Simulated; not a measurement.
Below: the electronic bands of armchair BP nanoribbon (N = 3, H edges).

Level of theory: DFT r2SCAN, plane waves, PAW; bands of a perfect wire at the PBE geometry. Settings: cutoff 500 eV, 1×1×11 k-mesh, smearing width 0.05 eV.

The electronic bands at the labelled points (eV, zero at the Fermi level):

| point | band 11 | band 12 | band 13 | band 14 | band 15 | band 16 | band 17 | band 18 |
| --- | --- | --- | --- | --- | --- | --- | --- | --- |
| Γ | -3.45 | -3.39 | -1.86 | -0.84 | 0.84 | 2.44 | 3.37 | 3.79 |
| halfway | -3.72 | -3.70 | -1.81 | -1.79 | 1.96 | 2.07 | 3.15 | 4.02 |
| Z | -4.09 | -3.17 | -2.80 | -1.71 | 1.74 | 3.09 | 3.24 | 3.46 |

Question: What does this show?

The 28 valence electrons fill 14 bands exactly, which allows a gap. On this path the gap is direct, 1.68 eV, with the valence top at Γ and the conduction bottom at Γ.

Measured cost: 22 s on 4 threads of Arm Neoverse V1, shared host (SCF and bands, r2SCAN, B3P3H4, 10 atoms, k-mesh 1×1×11, cutoff 500 eV).

[Hosts, paths, dates, database ids (printed as entryN), source tags and the programs' standing remarks are cut or masked in the printed files.]
